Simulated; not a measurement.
## 1T-SnS2 bilayer (AB) in a perpendicular field

Wanted: the out-of-plane response of the 1T-SnS2 bilayer (AB). A positive field points along +c.

Calculated with an electronic-structure code; plane-wave DFT, PBE-D3(BJ), built-in PAW, in the first sound run; inputs show where later runs differ.

Most raw output is cut from this account.

### Step 1. The structure

The cell holds 6 atoms: 4 S and 2 Sn. Cell: a = 3.700 Å, b = 3.700 Å, c = 44.230 Å, α = 90.0°, β = 90.0°, γ = 120.0°. Regions: layer 1: 1T-SnS2, 3 atoms (2 S and 1 Sn); layer 2: 1T-SnS2, 3 atoms (2 S and 1 Sn). Vacuum lies along c.

### Step 2. Relaxing the slab

The starting cell is a guess, so the in-plane lattice and the atoms are relaxed first, with the slab cut off from its images along the normal.

input.yaml

```yaml
crystal:
  lattice:
    - [3.7, 0.0, 0.0]
    - [-1.85, 3.204293994, 0.0]
    - [0.0, 0.0, 44.2303336865]
  atoms:
    - { symbol: S, position: [0.6666666667, 0.3333333333, 0.4250476637] }
    - { symbol: Sn, position: [0.0, 0.0, 0.4455671432] }
    - { symbol: S, position: [0.3333333333, 0.6666666667, 0.4660866225] }
    - { symbol: S, position: [0.0, 0.0, 0.5339133775] }
    - { symbol: Sn, position: [0.3333333333, 0.6666666667, 0.5544328568] }
    - { symbol: S, position: [0.6666666667, 0.3333333333, 0.5749523363] }
  periodic: [true, true, false]
kpoints:
  mp_grid: { grid: [12, 12, 1] }
hamiltonian:
  xc: pbe
  dispersion: d3bj
scf:
  occupations: { method: fermi_dirac, width: 0.05 }
  convergence: { dr2_threshold: 1.0e-09 }
relax:
  f_tol: 0.004
  max_steps: 90
  cell: {}
output:
  write_potential: true
  write_density: true
  volumetric_format: npy
```

Started as:

```bash
$ dft run input.yaml --threads 4 --pin off --max-ram 6144MiB --backend cpu --events-out ev --progress --plain --runs-dir out
```

Wall time 86 s (4 threads of Arm Neoverse V1, shared host); peak memory 0.98 GiB; 5.6 min of CPU time.

Relaxation path:

| step | energy less that of the first step (eV) | largest force component (eV/Å) | volume (Å³) |
| --- | --- | --- | --- |
| 1 | 0.0000 | 6.1144 | 524.39 |
| 2 | -4.4654 | 3.4328 | 542.79 |
| 3 | -6.1055 | 1.7093 | 543.09 |
| 4 | -6.6244 | 0.6479 | 539.29 |
| 5 | -6.8565 | 0.2936 | 532.34 |
| 6 | -6.9550 | 0.2237 | 518.80 |
| 7 | -6.9768 | 0.1470 | 517.70 |
| 8 | -6.9807 | 0.0068 | 514.81 |
| 9 | -6.9806 | 0.0009 | 515.15 |
| 10* | -6.9800 | 0.0007 | 515.15 |
| 11 | -6.9800 | 0.0003 | 514.77 |
| 12* | -6.9800 | 0.0003 | 514.77 |

Relaxation steps marked * repeat the geometry before them on a plane-wave basis chosen anew for their cell, so energy and pressure can jump there.

Forces are held to the 12 operations that the run works with; a distortion that breaks them can't arise in this run.

| cell as run | before | after | change |
| --- | --- | --- | --- |
| a (Å) | 3.700 | 3.666 | -0.9 % |
| b (Å) | 3.700 | 3.666 | -0.9 % |

The atoms that moved most (Å, along periodic axes as changes of fractional coordinates times the final cell, across vacuum about the mean position):

| atom | dx | dy | dz | length |
| --- | --- | --- | --- | --- |
| S6 | 0.000 | 0.000 | 1.137 | 1.137 |
| S1 | 0.000 | 0.000 | -1.137 | 1.137 |
| Sn2 | 0.000 | 0.000 | -0.562 | 0.562 |
| Sn5 | 0.000 | 0.000 | 0.562 | 0.562 |
| S4 | 0.000 | 0.000 | -0.009 | 0.009 |
| S3 | 0.000 | 0.000 | 0.009 | 0.009 |

Final coordinates:

```xyz
6
Lattice="3.6659 0.0000 0.0000 -1.8330 3.1748 0.0000 0.0000 0.0000 44.2303" Properties=species:S:1:pos:R:3
S     1.8330    1.0583   17.6630
Sn    0.0000    0.0000   19.1452
S     0.0000    2.1165   20.6246
S     0.0000    0.0000   23.6057
Sn    0.0000    2.1165   25.0852
S     1.8330    1.0583   26.5674
```

The lattice constant a goes from 3.700 to 3.666 Å.

### Step 3. Single point, field 0

A sawtooth potential applies the field, turning back in the middle of the vacuum. With the dipole correction the typed value is the field outside the slab. The induced dipole is small, so the SCF threshold is tight.

The cell differs from the one that the last finished run ended in (c 44.230 → 26.904 Å).

input.yaml

```yaml
crystal:
  lattice:
    - [3.6659147724, 0.0, 0.0]
    - [-1.8329573862, 3.174775321, 0.0]
    - [0.0, 0.0, 26.9044185409]
  atoms:
    - { symbol: S, position: [0.6666666667, 0.3333333333, 0.3345175435] }
    - { symbol: Sn, position: [0.0, 0.0, 0.389608889] }
    - { symbol: S, position: [0.3333333333, 0.6666666667, 0.4445989288] }
    - { symbol: S, position: [0.0, 0.0, 0.5554010712] }
    - { symbol: Sn, position: [0.3333333333, 0.6666666667, 0.610391111] }
    - { symbol: S, position: [0.6666666667, 0.3333333333, 0.6654824565] }
kpoints:
  mp_grid: { grid: [18, 18, 1] }
  band_path:
    path: [[0, 0, 0], [0.5, 0, 0], [0.33333333, 0.33333333, 0], [0, 0, 0]]
    npoints: 16
hamiltonian:
  xc: pbe
  dispersion: d3bj
scf:
  occupations: { method: fermi_dirac, width: 0.05 }
  convergence: { dr2_threshold: 1.0e-10 }
efield:
  axis: 3
  dipole_correction: true
  ramp_position: 0.97
  ramp_width: 0.06
  amplitude: 0
output:
  dos: { projected: true, e_range: [-6, 5] }
  bader: true
  write_potential: true
  write_density: true
  volumetric_format: npy
  elf: true
```

Elapsed: 29 s, on 4 threads; peak memory 0.74 GiB; 1.9 min of CPU time.

This step gave:

* dipole along the normal: -9.01e-7 e·Å
* gap along the path: 1.343 eV
* smallest direct gap along the path: 1.571 eV
* ionisation energy, upper face: 6.743 eV
* electron affinity, upper face: 5.399 eV
* gap, the smaller of path and mesh: 1.343 eV

Running mean over a fixed 2.5 Å (it still follows the layers) of the planar mean; the ramp of the sawtooth is left out. The electron's electrostatic potential energy less the Fermi level by z:

z (Å), electron's electrostatic potential energy less the Fermi level (eV) and a bar from the least value:
```
      3.5       6.02 ##############################
      4.0       6.02 ##############################
      4.5       6.02 ##############################
      5.0       6.02 ##############################
      5.5       6.01 ##############################
      6.0       5.99 ##############################
      6.5       5.91 ##############################
      7.0       5.50 ############################
      7.5       4.04 ########################
      8.0       1.88 ##################
      8.5      -0.33 ###########
      9.0      -2.19 ######
      9.5      -3.39 ##
     10.0      -4.05 
     10.5      -4.17 
     11.0      -4.04 
     11.5      -3.35 ##
     12.0      -2.13 ######
     12.5      -0.32 ###########
     13.0       1.43 ################
     13.5       1.96 ##################
     14.0       1.14 ################
     14.5      -0.70 ##########
     15.0      -2.40 #####
     15.5      -3.53 ##
     16.0      -4.09 
     16.5      -4.17 
     17.0      -3.98 #
     17.5      -3.19 ###
     18.0      -1.89 #######
     18.5       0.08 #############
     19.0       2.31 ###################
     19.5       4.40 #########################
     20.0       5.63 #############################
     20.5       5.94 ##############################
     21.0       6.00 ##############################
     21.5       6.01 ##############################
     22.0       6.02 ##############################
     22.5       6.02 ##############################
     23.0       6.02 ##############################
     23.5       6.02 ##############################
```

The density of states has structure finer than the step of the table below, so its rows give means over 0.25 eV, whole bins alone (the curve runs from -6 to 2.6 eV). Peaks (eV: height): -2.940: 7.05, -1.560: 14.3, -1.260: 12.4, -1.010: 11.8, -0.950: 11.1, -0.820: 13.5, 1.990: 6.08.

The density of states by energy, zero at the Fermi level of the run, which the smearing sets inside the gap; means over each step:

| energy (eV) | density of states (states/eV a cell) |
| --- | --- |
| -5.75 | 0.654 |
| -5.50 | 0.700 |
| -5.25 | 0.190 |
| -5.00 | 2.03 |
| -4.75 | 3.69 |
| -4.50 | 3.30 |
| -4.25 | 2.30 |
| -4.00 | 2.58 |
| -3.75 | 3.13 |
| -3.50 | 3.46 |
| -3.25 | 4.27 |
| -3.00 | 5.98 |
| -2.75 | 4.83 |
| -2.50 | 3.49 |
| -2.25 | 2.54 |
| -2.00 | 3.07 |
| -1.75 | 4.65 |
| -1.50 | 7.83 |
| -1.25 | 8.00 |
| -1.00 | 8.77 |
| -0.75 | 4.97 |
| -0.50 | 0 |
| -0.25 | 0 |
| 0.00 | 0 |
| 0.25 | 0 |
| 0.50 | 0.00421 |
| 0.75 | 0.592 |
| 1.00 | 1.00 |
| 1.25 | 1.71 |
| 1.50 | 2.23 |
| 1.75 | 3.75 |
| 2.00 | 4.25 |
| 2.25 | 2.80 |

Projected DOS per atom over height of the atomic layer and energy from the Fermi level. Layers: S Sn S S Sn S from below.

Ten even steps from '_' (0.00 states/eV) to '@' (2.16 states/eV), each cell a mean:
```
____________
::--::::--::
::::::::::::
............
____________
____________
____________
____________
==__====__==
@@__@@@@__@@
@@__####__@@
==__----__==
::__::::__::
==..====..==
==::====::==
--::----::--
::..::::..::
....::::....
::::----::::
............
____________
..__....__..
```
Columns: height of the atomic layer (Å) from 9 to 17.9 (not evenly spaced); rows upwards: energy from the Fermi level (eV) from -5.96 to 2.59.

The electronic bands at the labelled points (eV, zero at the Fermi level of the run, which the smearing sets inside the gap):

| point | band 23 | band 24 | band 25 | band 26 | band 27 | band 28 | band 29 | band 30 |
| --- | --- | --- | --- | --- | --- | --- | --- | --- |
| Γ | -0.89 | -0.89 | -0.84 | -0.84 | 1.47 | 2.10 | 3.04 | 3.13 |
| halfway | -1.64 | -0.97 | -0.91 | -0.78 | 1.75 | 1.90 | 4.04 | 4.38 |
| M | -1.57 | -1.12 | -0.99 | -0.95 | 0.62 | 1.01 | 3.90 | 4.08 |
| halfway | -1.61 | -1.58 | -1.29 | -1.03 | 1.40 | 1.76 | 4.84 | 5.02 |
| K | -1.53 | -1.45 | -1.45 | -1.30 | 1.94 | 1.94 | 4.91 | 5.34 |
| halfway | -1.70 | -1.44 | -1.33 | -0.77 | 2.03 | 2.22 | 4.73 | 4.89 |
| Γ | -0.89 | -0.89 | -0.84 | -0.84 | 1.47 | 2.10 | 3.04 | 3.13 |

ELF in the ca plane at fractional y = 0.000, with atoms of Sn and S within 0.2 Å of it. It is the smooth field of the valence electrons, not physical close to the nuclei.

Values, 6 rows by 16 columns, each cell a mean:
```
0.00 0.00 0.00 0.00 0.00 0.00 0.04 0.18 0.14 0.18 0.14 0.13 0.84 0.57 0.51 0.07
0.00 0.00 0.00 0.00 0.00 0.05 0.30 0.49 0.28 0.32 0.47 0.13 0.55 0.74 0.36 0.31
0.00 0.00 0.00 0.00 0.01 0.14 0.61 0.71 0.32 0.41 0.73 0.33 0.08 0.23 0.23 0.51
0.00 0.00 0.00 0.00 0.00 0.12 0.55 0.68 0.32 0.40 0.69 0.28 0.19 0.38 0.25 0.47
0.00 0.00 0.00 0.00 0.00 0.02 0.18 0.36 0.25 0.27 0.34 0.10 0.70 0.80 0.42 0.21
0.00 0.00 0.00 0.00 0.00 0.00 0.02 0.16 0.10 0.15 0.12 0.15 0.85 0.39 0.53 0.04
```
Columns run along c (16.0 Å, from fractional 0.06 to 0.66 of the cell), rows up along a (3.7 Å). Atoms in or near the plane, at fractional coordinates: Sn at (0.39, 0.00), S at (0.56, 0.00).

Electrostatic potential energy in the ca plane at fractional y = 0.000, with atoms of Sn and S within 0.2 Å of it. With pseudopotentials it is smooth inside the atoms' cores, unlike the true potential.

Values in eV, 6 rows by 16 columns, each cell a mean:
```
  6   6   6   6   6   6   5  -2  -7  -9   1   5  -8 -21  -2   3
  6   6   6   6   6   6   4   1  -9  -7   2   5   2  -5  -2   0
  6   6   6   6   6   6   4  -1   1   0  -1   4   5   2  -7  -4
  6   6   6   6   6   6   4   0  -1  -1   0   4   4   1  -6  -3
  6   6   6   6   6   6   5   1 -13 -11   2   5  -1 -12  -1   1
  6   6   6   6   6   6   5  -2  -3  -7   1   5 -10 -21  -3   3
```
Columns run along c (16.0 Å, from fractional 0.06 to 0.66 of the cell; values clipped at the 3rd and 97th percentile), rows up along a (3.7 Å). Atoms in or near the plane, at fractional coordinates: Sn at (0.39, 0.00), S at (0.56, 0.00).

Valence density in the ca plane at fractional y = 0.000, with atoms of Sn and S within 0.2 Å of it. It is the smooth field of the valence electrons, not physical close to the nuclei.

Values in units of 1e0 e/Å³, 6 rows by 16 columns, each cell a mean:
```
0.0 0.0 0.0 0.0 0.0 0.0 0.0 0.2 4.2 2.8 0.1 0.0 0.6 0.9 0.4 0.1
0.0 0.0 0.0 0.0 0.0 0.0 0.1 0.2 0.5 0.4 0.2 0.1 0.2 0.5 0.3 0.2
0.0 0.0 0.0 0.0 0.0 0.0 0.1 0.3 0.2 0.2 0.3 0.1 0.0 0.1 0.3 0.4
0.0 0.0 0.0 0.0 0.0 0.0 0.1 0.3 0.2 0.2 0.3 0.1 0.1 0.2 0.3 0.3
0.0 0.0 0.0 0.0 0.0 0.0 0.0 0.2 1.0 0.7 0.1 0.0 0.3 0.7 0.3 0.1
0.0 0.0 0.0 0.0 0.0 0.0 0.0 0.2 6.3 4.2 0.1 0.0 0.7 0.8 0.4 0.1
```
Columns run along c (16.0 Å, from fractional 0.06 to 0.66 of the cell), rows up along a (3.7 Å). Atoms in or near the plane, at fractional coordinates: Sn at (0.39, 0.00), S at (0.56, 0.00).

The gap is 1.34 eV, with the valence edge 6.74 eV and the conduction edge 5.40 eV under the upper vacuum level.

### Step 4. Atoms held, field 0.05 V/Å

input.yaml: that of step 3 with these lines changed.

```diff
@@ -28,6 +28,4 @@
   ramp_width: 0.06
-  amplitude: 0
+  amplitude: 0.05
 output:
-  dos: { projected: true, e_range: [-6, 5] }
-  bader: true
   write_potential: true
@@ -35,2 +33 @@
   volumetric_format: npy
-  elf: true
```

It took 19 s on 4 threads; peak memory 0.73 GiB.

The dipole is 0.0309 e·Å, and the gap 1.334 eV.

### Step 5. Single point, field -0.05 V/Å

input.yaml: that of step 4 with these lines changed.

```diff
@@ -28,3 +28,3 @@
   ramp_width: 0.06
-  amplitude: 0.05
+  amplitude: -0.05
 output:
```

Elapsed: 19 s, on 4 threads; peak memory 0.72 GiB.

The dipole is -0.0309 e·Å, and the gap 1.334 eV.

### Step 6. Single point, field 0.1 V/Å

input.yaml: that of step 5 with these lines changed.

```diff
@@ -28,3 +28,3 @@
   ramp_width: 0.06
-  amplitude: -0.05
+  amplitude: 0.1
 output:
```

It took 19 s on 4 threads; peak memory 0.71 GiB.

The dipole is 0.0619 e·Å, and the gap 1.310 eV.

### Step 7. Single point, field 0.2 V/Å

input.yaml: that of step 6 with these lines changed.

```diff
@@ -28,3 +28,3 @@
   ramp_width: 0.06
-  amplitude: 0.1
+  amplitude: 0.2
 output:
```

It took 20 s on 4 threads; peak memory 0.73 GiB.

The dipole is 0.124 e·Å, and the gap 1.241 eV.

### Step 8. Single point, field 0.3 V/Å

input.yaml: that of step 7 with these lines changed.

```diff
@@ -28,4 +28,6 @@
   ramp_width: 0.06
-  amplitude: 0.2
+  amplitude: 0.3
 output:
+  dos: { projected: true, e_range: [-6, 5] }
+  bader: true
   write_potential: true
@@ -33 +35,2 @@
   volumetric_format: npy
+  elf: true
```

Elapsed: 31 s, on 4 threads; peak memory 0.71 GiB; 2 min of CPU time.

The dipole is 0.186 e·Å, and the gap 1.156 eV.

### Step 9. Response, atoms held

This step: plane-wave DFT, PBE-D3(BJ), built-in PAW; response to a field along the normal, atoms held.

The dipoles give the slope, and the difference of two potentials shows where the field is screened.

This step gave:

```
equivalent conductor thickness p/(ε₀AE) : 9.616 Å
distance between the outer atoms        : 8.904 Å
```

Table of dipole of the cell by applied field:

| applied field (V/Å) | dipole of the cell (e·Å) |
| --- | --- |
| -0.050 | -0.0309 |
| 0.000 | -9.0e-7 |
| 0.050 | 0.0309 |
| 0.100 | 0.0619 |
| 0.200 | 0.124 |
| 0.300 | 0.186 |

Local field over the applied field, running mean. From the potentials at -0.05 and 0.05 V/Å; running mean over 2.5 Å. Local field over applied field against z:

z (Å), local field over applied field and a bar:
```
      4.5      0.999 ##############################
      5.0      0.997 ##############################
      5.5      0.992 ##############################
      6.0      0.975 #############################
      6.5      0.932 ############################
      7.0      0.838 #########################
      7.5      0.689 ####################
      8.0      0.514 ##############
      8.5      0.335 #########
      9.0      0.193 ####
      9.5      0.110 ##
     10.0      0.074 
     10.5      0.060 
     11.0      0.073 
     11.5      0.106 #
     12.0      0.169 ###
     12.5      0.258 ######
     13.0      0.332 #########
     13.5      0.352 #########
     14.0      0.321 ########
     14.5      0.241 ######
     15.0      0.154 ###
     15.5      0.098 #
     16.0      0.069 
     16.5      0.060 
     17.0      0.079 #
     17.5      0.121 ##
     18.0      0.216 #####
     18.5      0.368 ##########
     19.0      0.548 ################
     19.5      0.720 #####################
     20.0      0.860 ##########################
     20.5      0.944 ############################
     21.0      0.980 #############################
     21.5      0.993 ##############################
     22.0      0.998 ##############################
     22.5      0.999 ##############################
```

Electrons, planar mean, per unit field. Induced electron density against z:

| z (Å) | induced electron density (e/Å³ per V/Å) |
| --- | --- |
| 4.5 | 2.8e-6 |
| 5.0 | 9.9e-6 |
| 5.5 | 3.4e-5 |
| 6.0 | 1.1e-4 |
| 6.5 | 3.3e-4 |
| 7.0 | 9.0e-4 |
| 7.5 | 0.00214 |
| 8.0 | 0.00349 |
| 8.5 | 0.00242 |
| 9.0 | 0.00112 |
| 9.5 | 2.0e-4 |
| 10.0 | -9.6e-4 |
| 10.5 | 3.0e-5 |
| 11.0 | 9.8e-4 |
| 11.5 | -3.0e-4 |
| 12.0 | -0.00110 |
| 12.5 | -0.00206 |
| 13.0 | -0.00204 |
| 13.5 | 2.4e-4 |
| 14.0 | 0.00227 |
| 14.5 | 0.00181 |
| 15.0 | 0.00105 |
| 15.5 | -8.1e-5 |
| 16.0 | -9.0e-4 |
| 16.5 | 1.7e-4 |
| 17.0 | 9.7e-4 |
| 17.5 | -5.7e-4 |
| 18.0 | -0.00119 |
| 18.5 | -0.00284 |
| 19.0 | -0.00336 |
| 19.5 | -0.00185 |
| 20.0 | -7.5e-4 |
| 20.5 | -2.7e-4 |
| 21.0 | -8.8e-5 |
| 21.5 | -2.7e-5 |
| 22.0 | -7.8e-6 |
| 22.5 | -2.2e-6 |

The smaller of the gaps on the path and on the k-mesh, counted as 0 under 0.03 eV. Table of gap by applied field:

| applied field (V/Å) | gap (eV) |
| --- | --- |
| -0.050 | 1.33 |
| 0.000 | 1.34 |
| 0.050 | 1.33 |
| 0.100 | 1.31 |
| 0.200 | 1.24 |
| 0.300 | 1.16 |

By hand: between -0.05 and 0.05 V/Å the dipole changes by 0.06185 e·Å, a slope of 0.6185 e·Å²/V. A perfect conductor of thickness t has p = ε₀AEt, so t = 180.95 × 0.6185 / 11.638 = 9.62 Å (e/ε₀ = 180.95 V·Å, A in Å²).

The induced dipole is that of a conductor 9.62 Å thick.

### Step 10. Field on, atoms free, field 0.1 V/Å

This step: plane-wave DFT, PBE-D3(BJ), built-in PAW.

Now the atoms may follow the field. A weak field makes forces of meV/Å to tens of meV/Å, so the force tolerance is set well below the usual one.

input.yaml, the sections that differ from step 8:

```yaml
kpoints:
  mp_grid: { grid: [12, 12, 1] }
efield:
  axis: 3
  dipole_correction: true
  ramp_position: 0.97
  ramp_width: 0.06
  amplitude: 0.1
relax:
  f_tol: 0.001
  max_steps: 60
output:
  write_potential: true
  write_density: true
  volumetric_format: npy
# crystal, hamiltonian, scf: as in step 8
```

It took 14 s on 4 threads; peak memory 0.56 GiB; 55 s of CPU time.

No atom moved by 0.005 Å in the relaxation.

Numbers from this step:

| Quantity | Value |
| --- | --- |
| dipole along the normal | 0.06305 e·Å |

The relaxation took 3 steps and lowered the energy by 6.0e-5 eV; the largest force on the free atoms ends at 1.3e-4 eV/Å.

The dipole is 0.0630 e·Å, and the gap on the mesh 1.317 eV.

### Step 11. Relaxing in the field, field -0.1 V/Å

The opposite sign, again from the field-free geometry; the difference of the two cancels what relaxes without a field.

input.yaml: that of step 10 with these lines changed.

```diff
@@ -25,3 +25,3 @@
   ramp_width: 0.06
-  amplitude: 0.1
+  amplitude: -0.1
 relax:
```

Wall time 14 s (4 threads); peak memory 0.55 GiB; 54 s of CPU time.

No atom moved by 0.005 Å in the relaxation.

Numbers from this step:

| Item | Value |
| --- | --- |
| dipole along the normal | -0.06305 e·Å |

The relaxation took 3 steps and lowered the energy by 6.0e-5 eV; the largest force on the free atoms ends at 1.3e-4 eV/Å.

The dipole is -0.0630 e·Å, and the gap on the mesh 1.317 eV.

(Continued in part 2 of 2.)

[Logs are printed without paths, hosts, clocks, repeated set-up lines and the standing remarks that a program may print on its own settings, such as how far it seeks lower states.]

[Hosts, paths, dates, database ids (printed as entryN), source tags and the programs' standing remarks are cut or masked in the printed files.]

[Maps of the electrostatic potential energy from the program leave out the sawtooth potential of an applied field or a dipole correction, so their vacuum need not be flat; planar profiles and work functions include it.]

[The density of states shown here was stored with 400 of the rows of the run's finer table, so its peaks can read low, often by over a quarter, or be missed, and its means over a window can be off by a tenth or more.]
